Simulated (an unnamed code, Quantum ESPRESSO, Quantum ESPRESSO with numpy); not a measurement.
# SnCl2 (invented, CdI2 type): band edges in two programs

How far can the band-edge numbers of SnCl2 (invented, CdI2 type) be trusted? Compute them twice, with different programs.

Method: DFT PBEsol, scalar-relativistic, plane waves, PseudoDojo norm-conserving pseudopotentials, in Quantum ESPRESSO 7.5 and the unnamed code.

This is a report of a sequence of runs, with most program output left out.

## 1. Starting point

The structure is trigonal, space group P-3m1 (No. 164). Conventional cell: a = 4.172 Å, b = 4.172 Å, c = 6.155 Å, α = 90.00°, β = 90.00°, γ = 120.00°. Nearest to Sn lie 6 Cl at 2.84 Å. Cl has 3 Sn at 2.84 Å nearest. Farther neighbours and most contacts between anions are not listed.

## 2. Ground state, Quantum ESPRESSO

The self-consistent density of the unstrained cell, on which its band runs build.

Contents of scf.in:

```
&CONTROL
  calculation = 'scf'
  prefix      = 'x'
  outdir      = './tmp'
  pseudo_dir  = './pseudo'
  tprnfor     = .true.
  tstress     = .true.
/
&SYSTEM
  ibrav       = 0
  nat         = 3
  ntyp        = 2
  ecutwfc     = 72.0
  occupations = 'fixed'
  nbnd        = 16
/
&ELECTRONS
  conv_thr         = 1.0d-12
  mixing_beta      = 0.7
  electron_maxstep = 100
/
ATOMIC_SPECIES
 Sn    118.7100  Sn.upf
 Cl     35.4500  Cl.upf
CELL_PARAMETERS angstrom
     4.172219338    0.000000000    0.000000000
    -2.086109669    3.613247937    0.000000000
     0.000000000    0.000000000    6.154835671
ATOMIC_POSITIONS crystal
 Sn     0.000000000   0.000000000   0.000000000
 Cl     0.333333333   0.666666667   0.245256746
 Cl     0.666666667   0.333333333   0.754743254
K_POINTS automatic
 9 9 4 0 0 0
```

Launch:

```sh
> OMP_NUM_THREADS=1 mpirun -n 4 pw.x -nk 4 -in scf.in > scf.out
```

Numbers from this step:

| Item | Value |
| --- | --- |
| free energy | -3032.7269 eV |
| energy per atom | -1010.9090 eV |
| volume per atom | 30.93 Å³ |
| pressure | 0.2097 GPa |
| gap on the ground-state mesh | 2.057 eV |

At this level the gap is 2.06 eV on the k-mesh of the self-consistent run, which can miss the band edges.

## 3. Bands over the whole zone, Quantum ESPRESSO

A mesh of 18×18×10 points at fixed density shows where the extrema lie and feeds the interpolation.

nscf.in, as its differences from scf.in of step 2:

```diff
@@ -1,3 +1,4 @@
 &CONTROL
-  calculation = 'scf'
+  verbosity = 'high'
+  calculation = 'nscf'
   prefix      = 'x'
@@ -5,6 +6,5 @@
   pseudo_dir  = './pseudo'
-  tprnfor     = .true.
-  tstress     = .true.
 /
 &SYSTEM
+  nbnd = 23
   ibrav       = 0
@@ -14,5 +14,6 @@
   occupations = 'fixed'
-  nbnd        = 16
 /
 &ELECTRONS
+  diago_full_acc = .true.
+  diago_thr_init = 1.0d-9
   conv_thr         = 1.0d-12
@@ -33,2 +34,2 @@
 K_POINTS automatic
- 9 9 4 0 0 0
+ 18 18 10 0 0 0
```

Launch:

```sh
> OMP_NUM_THREADS=1 mpirun -n 4 pw.x -nk 4 -in nscf.in > nscf.out
```

This step gave:

```yaml
gap_on_the_band_mesh: 2.057 eV
```

## 4. Effective masses, Quantum ESPRESSO

Central differences along 13 directions give the curvature at each extremum. Two step lengths are used, which the caption names.

bands.in, as its differences from nscf.in of step 3:

```diff
@@ -2,3 +2,3 @@
   verbosity = 'high'
-  calculation = 'nscf'
+  calculation = 'bands'
   prefix      = 'x'
@@ -33,3 +33,12 @@
  Cl     0.666666667   0.333333333   0.754743254
-K_POINTS automatic
- 18 18 10 0 0 0
+K_POINTS crystal
+ 106
+   0.000000000  0.000000000 -0.500000000 1
+   0.026561173 -0.013280587 -0.500000000 1
+   0.000000000  0.023002651 -0.500000000 1
+   0.000000000  0.000000000 -0.460817099 1
+   0.018781586  0.006874537 -0.500000000 1
+   0.018781586 -0.025656123 -0.500000000 1
+   0.018781586 -0.009390793 -0.472293505 1
+   0.018781586 -0.009390793 -0.527706495 1
+      [... 98 more points cut here ...]
```

Launch:

```sh
> OMP_NUM_THREADS=1 mpirun -n 4 pw.x -nk 4 -in bands.in > bands.out
```

This step gave:

- gap: 2.057 eV
- least direct gap at the extrema: 2.544 eV

Principal masses from central differences at 0.008 and 0.03 1/Å; none where several bands meet, where no mass tensor could be fitted or where the gap at the point is too small for a parabola; 0.04 and 0.08 1/Å away from Γ, extrapolated to zero step, since the plane-wave count jumps with k. Band extrema:

```
      band  point      k1      k2    k3  valleys in the zone  degeneracy  E - E_VBM (eV)  direct gap there (eV)  m1 (m_e)  m2 (m_e)  m3 (m_e)  DOS mass of one valley (m_e)  conductivity mass (m_e)  non-parabolicity (1/eV)
conduction      A       0       0  -0.5                    1           1           2.057                  2.544     0.387     0.387       1.8                         0.646                    0.524                        -
   valence      H  0.3333  0.3333  -0.5                    2           1               0                  4.009      1.01      1.01      1.69                           1.2                     1.17                        -
```

Cartesian directions of the cell. Directional masses, by row:

```
      band  point  branch from the edge  offset from the edge (eV)  m along 100 (m_e)  m along 010 (m_e)  m along 001 (m_e)  m along 110 (m_e)  m along 101 (m_e)  m along 011 (m_e)  m along 111 (m_e)
conduction      A                     1                          0              0.387              0.387                1.8              0.387              0.637              0.637              0.524
   valence      H                     1                          0               1.01               1.01               1.69               1.01               1.26               1.26               1.16
```

The refined gap is 2.057 eV, within a few meV of the value on the ground-state mesh.

## 5. Transport from the interpolated bands, Quantum ESPRESSO

Boltzmann transport with one relaxation time: doping only moves the chemical potential, and τ drops out of the Seebeck and Hall coefficients.

This step: DFT PBEsol, scalar-relativistic, plane waves, PseudoDojo norm-conserving pseudopotentials (Quantum ESPRESSO with numpy post-processing).

This step gave:

- hole density-of-states mass at 300 K: 2.11 m_e, all valleys
- electron density-of-states mass at 300 K: 0.676 m_e, all valleys; rough where light
- gap used: 2.057 eV

Mean of the diagonal. The Seebeck coefficient by n-type doping:

```
n-type doping (cm^-3)  300 K (μV/K)  600 K (μV/K)  900 K (μV/K)
               1.0e17          -639          -734          -786
               1.0e18          -441          -536          -588
               3.0e18          -348          -441          -493
               1.0e19          -249          -339          -390
               3.0e19          -165          -248          -297
               1.0e20         -91.6          -157          -199
               3.0e20         -45.3         -85.2          -118
               1.0e21           -15         -32.4         -56.7
```

Mean of the diagonal. Seebeck coefficient against p-type doping:

```
p-type doping (cm^-3)  300 K (μV/K)  600 K (μV/K)  900 K (μV/K)
               1.0e17           786           906           977
               1.0e18           588           708           779
               3.0e18           494           613           684
               1.0e19           391           510           581
               3.0e19           299           416           487
               1.0e20           203           316           384
               3.0e20           130           231           294
               1.0e21          77.2           154           202
```

Settings: bands on 18×18×10 points, 1868 star functions (5 a point), sums on 96×96×55; no shift of the gap.

The thermal density-of-states mass of electrons, 0.68 mₑ, agrees with 0.65 mₑ from the curvature and the valley count.

## 6. Deformation potentials, Quantum ESPRESSO

Levels of different cells share no zero. Differences between bands need none; single edges are taken against the potential at the nuclei and a deep semicore band.

Numbers from this step:

- modulus for uniform scaling (Voigt): 10.6 GPa
- conduction volume potential: -0.895 eV, from the deepest semicore band
- valence volume potential: -0.371 eV, from the deepest semicore band
- longitudinal constants: 30, 30, 4.6 GPa, along x, y and z of the run's Cartesian frame, ions relaxed
- effective acoustic potentials: 1.24, 0.8 eV, electrons and holes, as the scattering model takes them: the volume part, with a shear part where a uniaxial potential or b and d were obtained; below cubic symmetry the r.m.s. over the strain directions that were run, each counted once
- bulk modulus: 4.4 GPa
- volume deformation potential of the gap: -0.524 eV, dE_gap/dlnV
- pressure coefficient of the gap: -313.7 meV/GPa

Central differences at +-0.01; hydro per unit volume strain; mean over a degenerate set; potential at the nuclei: smooth potential under a Gaussian of 0.2 Å, mean over atoms; neither reference gives absolute potentials. Deformation, by row:

```
strain        band  point  kx (Å⁻¹)  ky (Å⁻¹)  kz (Å⁻¹)  dE/d(strain), from the electrostatic potential at the nuclei (eV)  the same from the deepest semicore band (eV)  lowest branch less the mean (eV)  highest branch less the mean (eV)
 hydro  conduction      A         0         0     -0.51                                                              -1.75                                        -0.895                                 -                                  -
 hydro     valence      H    -1.004         0     -0.51                                                             -1.226                                        -0.371                                 -                                  -
    xx  conduction      A         0         0     -0.51                                                             -2.814                                        -1.669                                 -                                  -
    xx     valence      H    -1.004         0     -0.51                                                             -1.085                                         0.061                                 -                                  -
    zz  conduction      A         0         0     -0.51                                                              0.362                                         0.527                                 -                                  -
    zz     valence      H    -1.004         0     -0.51                                                             -1.292                                        -1.127                                 -                                  -
```

One per cent more volume, by uniform scaling, moves the gap of 2.06 eV by -5 meV.

## 7. Zone-centre phonons and dielectric response, Quantum ESPRESSO

The response to fields and displacements at Γ gives ε∞, the Born charges and the optical modes.

This step: DFT PBEsol, scalar-relativistic, plane waves, PseudoDojo norm-conserving pseudopotentials (Quantum ESPRESSO 7.5).

Contents of ph.in:

```
phonons
&INPUTPH
  prefix = 'x'
  outdir = './tmp'
  fildyn = 'g.dyn'
  tr2_ph = 1.0d-16
  epsil  = .true.
/
0.000000000 0.000000000 0.000000000
```

scf.in is that of step 2.

Launch:

```sh
> OMP_NUM_THREADS=1 mpirun -n 4 ph.x -nk 4 -in ph.in > ph.out
```

ε∞:

```
4.76 0.00 0.00
0.00 4.76 0.00
0.00 0.00 3.09
```

Born charge (rows field, columns displacement), before the sum rule (e), principal values of the symmetric part by kind of site:

```
atom  atoms with these values    low  middle   high   mean
 Sn1                        1   1.51    4.16   4.16   3.28
 Cl2                        2  -2.08   -2.08  -0.76  -1.64
```

In full for Sn1:

```
4.16 0.00 0.00
0.00 4.16 0.00
0.00 0.00 1.51
```

Normalised displacements of the dynamical-matrix file; no sum rule. The modes at Γ (shares of kinetic energy by element, %) (negative means imaginary):

```
mode  frequency (cm⁻¹)     symmetry  Sn %  Cl %
   1              -7.9  A_2u L_2' I    63    37
   2              -6.7   E_u L_3' I    64    36
   3              -6.7   E_u L_3' I    64    36
   4              66.8   E_u L_3' I    36    64
   5              66.8   E_u L_3' I    36    64
   6             148.1    E_g L_3 R     0   100
   7             148.1    E_g L_3 R     0   100
   8             176.3   A_1g L_1 R     0   100
   9             186.6  A_2u L_2' I    37    63
```

Displacements in mode 5 (66.8 cm⁻¹), the largest set to 1:
```
Sn1  0.58  0.00  0.00
Cl2 -1.00  0.00  0.00
Cl3 -1.00  0.00  0.00
```

Displacements in mode 8 (176.3 cm⁻¹), the largest set to 1:
```
Sn1  0.00  0.00  0.00
Cl2  0.00  0.00  1.00
Cl3  0.00  0.00 -1.00
```

The principal values of the ε∞ are 3.09, 4.76 and 4.76. Mean Born charge (rows field, columns displacement), before the sum rule: Sn1 3.28, Cl2 -1.64 e.

## 8. Modes, infrared intensities and the static constant, Quantum ESPRESSO

The dynamical matrix is diagonalised with the sum rule, and the modes' dipoles give the ionic part of the static constant.

Contents of dynmat.in:

```
&INPUT
  fildyn = 'g.dyn'
  asr    = 'simple'
  fileig = 'dynmat.eig'
  lperm  = .true.
/
```

Launch:

```sh
> dynmat.x -in dynmat.in > dynmat.out
```

Unit eigenvectors of the mass-weighted matrix after the sum rule; no LO-TO term. The modes at Γ (shares of kinetic energy by element, %):

```
mode  frequency (cm⁻¹)     symmetry  Sn %  Cl %
   1               0.0  A_2u L_2' I    63    37
   2               0.0   E_u L_3' I    63    37
   3               0.0   E_u L_3' I    63    37
   4              67.0   E_u L_3' I    37    63
   5              67.0   E_u L_3' I    37    63
   6             148.0    E_g L_3 R     0   100
   7             148.0    E_g L_3 R     0   100
   8             176.4   A_1g L_1 R     0   100
   9             186.8  A_2u L_2' I    37    63
```

Each mode apart, no LO-TO term. Infrared lines, with heights relative to the strongest:

```
position (cm⁻¹)  lines merged        label  IR intensity, relative
             67             2   E_u L_3' I                     100
            148             2    E_g L_3 R                     0.0
            176             1   A_1g L_1 R                     0.0
            187             1  A_2u L_2' I                     6.6
```

ε₀ (ions relaxed, fixed cell):

```
50.87  0.00  0.00
 0.00 50.87  0.00
 0.00  0.00  3.87
```

The highest mode in this list at Γ, 186.8 cm⁻¹, has its largest share on Cl (63 % of the kinetic energy). The infrared spectrum is led by the line at 67 cm⁻¹ (E_u L_3' I), followed by 187 (A_2u L_2' I).

## 9. Bands over the whole zone, the unnamed code

This step: DFT PBEsol, scalar-relativistic, plane waves, PseudoDojo norm-conserving pseudopotentials (unnamed code).

Contents of input.yaml:

```yaml
crystal:
  lattice:
    - [4.1722193381, 0.0, 0.0]
    - [-2.086109669, 3.6132479369, 0.0]
    - [0.0, 0.0, 6.154835671]
  atoms:
    - { symbol: Sn, position: [0.0, 0.0, 0.0] }
    - { symbol: Cl, position: [0.3333333333, 0.6666666667, 0.2448063646] }
    - { symbol: Cl, position: [0.6666666667, 0.3333333333, 0.7551936354] }
kpoints:
  mp_grid: { grid: [9, 9, 4] }
  band_path:
    path:
      - [[0.0, 0.0, 0.0], [0.5, 0.0, 0.0], [0.33333333, 0.33333333, 0.0], [0.0, 0.0, 0.0], [0.0, 0.0, 0.5], [0.5, 0.0, 0.5], [0.33333333, 0.33333333, 0.5], [0.0, 0.0, 0.5]]
      - [[0.5, 0.0, 0.5], [0.5, 0.0, 0.0]]
      - [[0.33333333, 0.33333333, 0.5], [0.33333333, 0.33333333, 0.0]]
    npoints: 8
hamiltonian:
  xc: pbesol
  pseudopotentials: { kind: nc, accuracy: standard }
scf:
  occupations: { method: gaussian, width: 0.01 }
  n_extra_bands: 9
output:
  eigenvalues: true
  boltztrap: { nscf_kmesh: [18, 18, 10] }
basis:
  ecutwfc: 979.61
checkpoint:
  read: start.run
  write: ck
  compress: false
  write_wavefunctions: false
  write_every: 100000
```

Launch:

```sh
> dft run input.yaml --threads 4 --pin off --max-ram 9216MiB --backend cpu --events-out ev --progress --plain --runs-dir out
```

Wall time 27 s (4 threads); peak memory 1.3 GiB.

Numbers from this step:

- free energy: -3033.5141 eV
- energy per atom: -1011.1714 eV
- gap on the ground-state mesh: 2.051 eV
- direct gap on the ground-state mesh: 2.546 eV

The electronic bands at the labelled points (eV, zero at the Fermi level of the run; v1 is the highest filled band, c1 the lowest empty one):

```
    point     v4     v3     v2     v1    c1    c2    c3    c4
        Γ  -3.31  -3.31  -2.76  -2.27  1.22  2.97  2.97  6.22
  halfway  -3.85  -3.10  -2.89  -1.39  1.93  2.83  3.34  5.92
        M  -4.04  -3.19  -3.11  -1.47  2.02  3.54  3.90  5.12
  halfway  -4.04  -3.37  -3.23  -1.34  2.57  3.53  3.81  5.46
        K  -4.22  -3.40  -3.40  -1.27  3.38  3.38  3.63  6.04
  halfway  -3.51  -3.45  -2.91  -1.30  2.45  2.52  3.51  6.00
        Γ  -3.31  -3.31  -2.76  -2.27  1.22  2.97  2.97  6.22
  halfway  -3.26  -3.26  -3.21  -1.81  1.13  2.92  2.92  6.54
        A  -3.41  -3.23  -3.23  -1.52  1.03  2.87  2.87  7.35
  halfway  -3.52  -3.29  -3.22  -1.45  1.96  3.11  3.36  6.07
        L  -3.65  -3.28  -3.14  -1.58  2.11  3.65  3.73  5.75
  halfway  -4.06  -3.10  -3.00  -1.27  2.50  3.36  3.60  6.25
        H  -4.45  -2.97  -2.97  -1.03  2.99  2.99  3.52  7.32
  halfway  -3.66  -3.19  -3.17  -1.36  2.29  2.90  3.50  6.14
        A  -3.41  -3.23  -3.23  -1.52  1.03  2.87  2.87  7.35
jump to L  -3.65  -3.28  -3.14  -1.58  2.11  3.65  3.73  5.75
  halfway  -3.88  -3.19  -3.10  -1.55  2.07  3.63  3.77  5.43
        M  -4.04  -3.19  -3.11  -1.47  2.02  3.54  3.90  5.12
jump to H  -4.45  -2.97  -2.97  -1.03  2.99  2.99  3.52  7.32
  halfway  -4.34  -3.17  -3.17  -1.15  3.19  3.19  3.57  6.50
        K  -4.22  -3.40  -3.40  -1.27  3.38  3.38  3.63  6.04
```

The path shows an indirect gap of 2.05 eV (valence top at H, conduction bottom at A). The least direct gap is 2.55 eV.

## 10. Effective masses, the unnamed code

input.yaml, the sections that differ from step 9:

```yaml
kpoints:
  mp_grid: { grid: [9, 9, 4] }
output:
  eigenvalues: true
  eigenstates:
    kpoints:
      - [0.0, 0.0, -0.5]
      - [0.005312235, -0.002656117, -0.5]
      - [0.0, 0.00460053, -0.5]
      - [0.0, 0.0, -0.49216342]
      - [0.003756317, 0.001374907, -0.5]
      - [0.003756317, -0.005131225, -0.5]
      - [0.003756317, -0.001878159, -0.494458701]
      - [0.003756317, -0.001878159, -0.505541299]
      [... 98 more points cut here ...]
# crystal, hamiltonian, scf, basis, checkpoint: as in step 9
```

Elapsed: 10 s, on 4 threads; peak memory 0.67 GiB; 40 s of CPU time.

Numbers from this step:

```yaml
gap: 2.051 eV
least_direct_gap_at_the_extrema: 2.546 eV
```

Principal masses from central differences at 0.008 and 0.03 1/Å; none where several bands meet, where no mass tensor could be fitted or where the gap at the point is too small for a parabola. Band extrema:

```
      band  point      k1      k2    k3  valleys in the zone  degeneracy  E - E_VBM (eV)  direct gap there (eV)  m1 (m_e)  m2 (m_e)  m3 (m_e)  DOS mass of one valley (m_e)  conductivity mass (m_e)  non-parabolicity (1/eV)
conduction      A       0       0  -0.5                    1           1           2.051                  2.546     0.388     0.388      1.84                         0.651                    0.526                        -
   valence      H  0.3333  0.3333  -0.5                    2           1               0                  4.017      1.01      1.01      1.71                           1.2                     1.17                        -
```

Cartesian directions of the cell. Directional masses, by row:

```
      band  point  branch from the edge  offset from the edge (eV)  m along 100 (m_e)  m along 010 (m_e)  m along 001 (m_e)  m along 110 (m_e)  m along 101 (m_e)  m along 011 (m_e)  m along 111 (m_e)
conduction      A                     1                          0              0.388              0.388               1.83              0.388              0.641              0.642              0.526
   valence      H                     1                          0               1.01               1.01               1.71               1.01               1.27               1.27               1.17
```

The refined gap is 2.051 eV, within a few meV of the value on the ground-state mesh.

(Continued in part 2 of 2.)

[Launcher and loader lines and one remark on files are left out of these logs.]

[Logs are printed without paths, hosts, clocks, repeated set-up lines and the standing remarks that a program may print on its own settings, such as how far it seeks lower states.]

[Hosts, paths, dates, database ids (printed as entryN), source tags and the programs' standing remarks are cut or masked in the printed files.]
